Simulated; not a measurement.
# Phonon-limited resistivity of ScCd in the Bh ordering, part 2 of 4

Each step names its level of theory.

So far. Step 2 (Relaxation): The largest force is now zero by symmetry and the largest stress component 0.025 GPa. Step 3 (Relaxing tightly for phonons): The largest force is now zero by symmetry and the largest stress component 0.0033 GPa, small enough for phonons. The relaxed cell has a = 3.304, c = 4.948 Å (conventional setting).

The structure was built from a prototype and need not be the compound's stable phase.

## Step 4: Phonons by linear response: q 2×2×1, k 6×6×3

Level of this step: DFT PBE, scalar-relativistic, plane waves, PAW.

Before any scattering is computed, the phonons show whether the structure is a minimum.

input.yaml

```yaml
crystal:
  lattice:
    - [3.3041834378, 0.0, 0.0]
    - [-1.6520917189, 2.8615067959, 0.0]
    - [0.0, 0.0, 4.9482956921]
  atoms:
    - { symbol: Cd, position: [0.3333333333, 0.6666666667, 0.25] }
    - { symbol: Sc, position: [0.6666666667, 0.3333333333, 0.75] }
kpoints:
  mp_grid: { grid: [6, 6, 3] }
hamiltonian:
  xc: pbe
scf:
  occupations: { method: methfessel_paxton, width: 0.2 }
output:
  eigenvalues: true
phonons:
  method: dfpt
  qmesh: [2, 2, 1]
  temperatures: { t_max: 1000, t_step: 50 }
  qpath:
    path:
      - [[0.0, 0.0, 0.0], [0.5, 0.0, 0.0], [0.33333333, 0.33333333, 0.0], [0.0, 0.0, 0.0], [0.0, 0.0, 0.5], [0.5, 0.0, 0.5], [0.33333333, 0.33333333, 0.5], [0.0, 0.0, 0.5]]
      - [[0.5, 0.0, 0.5], [0.5, 0.0, 0.0]]
      - [[0.33333333, 0.33333333, 0.5], [0.33333333, 0.33333333, 0.0]]
    npoints: 10
```

Command:

```sh
$ dft run input.yaml --threads 4 --pin off --max-ram 8192MiB --backend cpu --events-out ev --progress --plain --runs-dir out
```

Numbers of over 12 decimals in the logs are rounded to 6 here.

The log of the run:

```text
[...]
Crystal: 2 atoms, lattice volume = 46.786 Å³
Basis set: ecut = 420 eV, 929 PW (Γ), exchange–correlation on 48×48×72 points (8 copies of the dense FFT grid, shifted against one another)
Bands: 20, of which v1, the nominal top of the filled ones, is band 16 counted from 1 (15 counted from 0)
Symmetry: 12 space group operations
k-points: 14 of 108 (time reversal used)
[...]
SCF iter   1: F=—  HF=-10390.396672 eV  |F-HF|=—  |Δ(HF+E_count)|=         —  Δρ=3.92e-3  dr2=6.06e-3  ethr=1.77e-3  ⟨swp⟩=3.9  Hψ=1032  notcnv=0
[...]
SCF iter   9: F=-10390.396605 eV  HF=-10390.396605 eV  |F-HF|=0.00e0  |Δ(HF+E_count)|=  4.37e-11  S|Δr|=    0.00e0  Δρ=1.14e-7  dr2=9.54e-12  ethr=1.00e-12  ⟨swp⟩=3.9  Hψ=1172  notcnv=0
SCF 1 converged in 9 iterations: F = -10390.396605 eV  dr2 = 9.54e-12
[...]
phonons: the bands overlap, so this run is a metal and interpolates without the dipole-dipole term. If the crystal is really an insulator or semiconductor, its LO-TO splitting is missing
NSCF: frozen V_eff on 14 k-points
[...]
DFPT response loops at q = (0, 0, 0) (fractional): preconditioner auto → Kerker (q_TF=auto, 2.547 Å⁻¹) (partly filled bands, converged f_vac=0.000); β = 1.00, the filter's whole step (`scf.mixing.beta` (0.50) is not read by the response loops under this deck's `scf.mixing.preconditioner`; to damp them name `kerker` or `kerker_dos`, under which they read `scf.mixing.beta`, and type it under 1.00, their step now; both keys bind the ground state too); Broyden in place of MSR1
[...]
SCF converged after 9 iterations
Stability not checked: this state was not tested for a lower state beside it, because cold or Methfessel-Paxton smearing, or corrected tetrahedra, fill the levels in a way that the test cannot read (fill_not_monotonic; see scf.lower_state_search)
Free energy (F): -10390.396605 eV
[...]
Internal energy: -10390.395325 eV  (E = F + TS)
E sigma→0 (E₀):  -10390.396285 eV
Entropy (-TS):   -0.001280 eV (-0.640 meV/atom)
Fermi energy:    11.529605 eV
[...]
--- Band table (eV; the first three rows and the last of 14) ---
  k-point 0: bands = [... 12 lower, 3.2928, 4.4947, 10.4648, 11.1649, 12.9845, 12.9845, 14.1937, 14.1937]
  k-point 1: bands = [... 12 lower, 3.2920, 5.1978, 8.0613, 12.0805, 13.0543, 13.0543, 14.1537, 14.1537]
  k-point 2: bands = [... 12 lower, 3.2668, 5.0539, 10.9277, 11.1789, 12.5489, 13.3839, 14.1118, 14.6709]
  k-point 13: bands = [... 12 lower, 3.2342, 10.1709, 10.9439, 11.2997, 12.0319, 12.0540, 14.4374, 15.2557]
--- Phonons (Γ-DFPT): 4 representative perturbations + reference (Σ response iterations 14) ---
  ASR residual: 8.186e-5 → 0.000e0 eV/Å²; symmetrization residual: 2.925e-5 eV/Å²
  ASR residual per site (eV/Å²): 4.26e-5 8.19e-5
  Γ frequencies (cm⁻¹): 0.00 0.00 0.00 116.40 116.40 187.24
--- Phonons (arbitrary-q DFPT): 2 irreducible q on the 2×2×1 mesh ---
  q = [0.0000, 0.0000, 0.0000] (star 1, of the zone-centre solve; hermiticity 1.41e-5, symmetrization 4.16e-13): -0.00 -0.00 0.00 116.40 116.40 187.24
  q = [0.0000, -0.5000, 0.0000] (star 3, 6 solved perturbations on 26 of 108 k-point pairs; hermiticity 1.38e-5, symmetrization 6.11e-6): 36.01 82.38 96.95 143.04 149.09 200.09
  sum rule: each row above includes the acoustic sum rule's correction from the zone centre's row sums; it moved no ω² by more than (0.70 cm⁻¹)²
  mesh force constants: q→R imaginary residual 1.07e-17; ASR residual 8.186e-5 → 0.000e0 eV/Å²; symmetrization residual 8.882e-16 eV/Å²
  interpolated dispersion: 93 rows × 6 modes
  density of states and harmonic sums: on the 22×22×13 q-mesh, interpolated from the force constants of a 2×2×1 supercell (no non-analytic term)
  largest difference from the sums on the solved wave vectors: F 1.41e-1 eV, S 2.06e-4 and C_V 6.46e-5 eV/K
  zero-point energy: 0.042383 eV/cell   skipped modes (ω ≤ 0): 3   left out of the sums: 7.95e-5 of the cell's modes: C_V's classical limit lies that fraction below 3 k_B per atom; for a crystal, a wire or a layer, F and S can be off by more, and a phonons.interpolated_qmesh denser along its periods is the remedy for the sampling
```

Run time: 7.7 s. Hardware: 4 threads of Arm Neoverse V2, shared host; peak memory 0.45 GiB; 27 s of CPU time.

This step gave:

| Quantity | Value |
| --- | --- |
| zero point energy | 0.04238 eV/cell |
| share of imaginary modes in the plain interpolation between solved wavevectors | 0 |
| highest frequency, solved or plainly interpolated | 200.1 cm⁻¹ |
| Debye temperature (second moment) | 228 K |

Solved on the 2×2×1 mesh alone; all other wavevectors are interpolated, and an axis with one point has no dispersion of its own. Phonon branches along the path, in cm⁻¹:

```
    point  branch 1  branch 2  branch 3  branch 4  branch 5  branch 6
        Γ         0         0         0       116       116       187
  halfway        28        50        74       130       161       172
        M        36        82        97       143       149       200
  halfway        57        87        92       145       156       194
        K        75        84        94       140       177       181
  halfway        42        58        77       137       167       168
        Γ         0         0         0       116       116       187
  halfway        40        40        64       110       110       176
        A        62        62        98        98       100       158
  halfway        62        82        97       117       150       158
        L        63        94        97       134       142       200
  halfway        70        94        94       141       150       194
        H        84        84        94       140       177       177
  halfway        65        84        97       127       148       165
        A        62        62        98        98       100       158
jump to L        63        94        97       134       142       200
  halfway        50        88        97       139       146       200
        M        36        82        97       143       149       200
jump to H        84        84        94       140       177       177
  halfway        80        84        94       140       177       179
        K        75        84        94       140       177       181
```

The phonon branches as a text plot (rows in cm⁻¹):

```
    196 |      *****                     ****           *****
    188 |**   *     * **    ***         *    * ***
    179 |  **        *  *  *   **             *   *          ****
    171 |    *      * *  **      *     *      **
    163 |    **    *   **         *          *     *
    154 |      *  *       *        ****         *   ****
    146 |   *   ****   **            * **** *    ****   *****
    138 |  * ***    ***  * *              ******* *     ***  ****
    129 | * *             * *           **         * *
    121 |***               ***        **            *
    113 |                     ***   **               **
    104 |                        * **                 **
     96 |      **** ***           *******************************
     88 |     *   ******         *     **    *******     *** ****
     79 |    * ***   *  **           **      ***    *       *****
     71 |     *     * * * *                 *   ***  **
     63 |   **     *   *        * **********       ******
     54 |  *      *     ** *     *                       *
     46 |                **                               *
     38 | * *  ***        ***  **                          **
     29 |  * **
     21 |****              *** *
     13 |**                 ***
      4 |*                   **
         Γ      M    K        Γ   A       L    H       A|L M|H  K
```

Lowest modes at the softest wavevector of the mesh. The modes at q = (0.000, 0.500, 0.000) (shares of kinetic energy by element, %):

```
mode  frequency (cm⁻¹)  Cd %  Sc %
   1              36.0    86    14
   2              82.4    86    14
   3              97.0   100     0
   4             143.0    14    86
   5             149.1    14    86
   6             200.1     0   100
```

Displacements in mode 1 (36.0 cm⁻¹), the largest set to 1, in the home cell:
```
Cd1 -1.00  0.00  0.00
Sc2 -0.63  0.00  0.00
```

Displacements in mode 6 (200.1 cm⁻¹), the largest set to 1, in the home cell:
```
Cd1 0.00 0.03 0.00
Sc2 0.00 1.00 0.00
```

Among the solved wavevectors the lowest mode, translations apart, is 36 cm⁻¹, so these are real on this k mesh.

(Part 2 of 4 ends here.)

[Logs are printed without paths, hosts, clocks, repeated set-up lines and the standing remarks that a program may print on its own settings, such as how far it seeks lower states.]

[Hosts, paths, dates, database ids (printed as entryN), source tags and the programs' standing remarks are cut or masked in the printed files.]
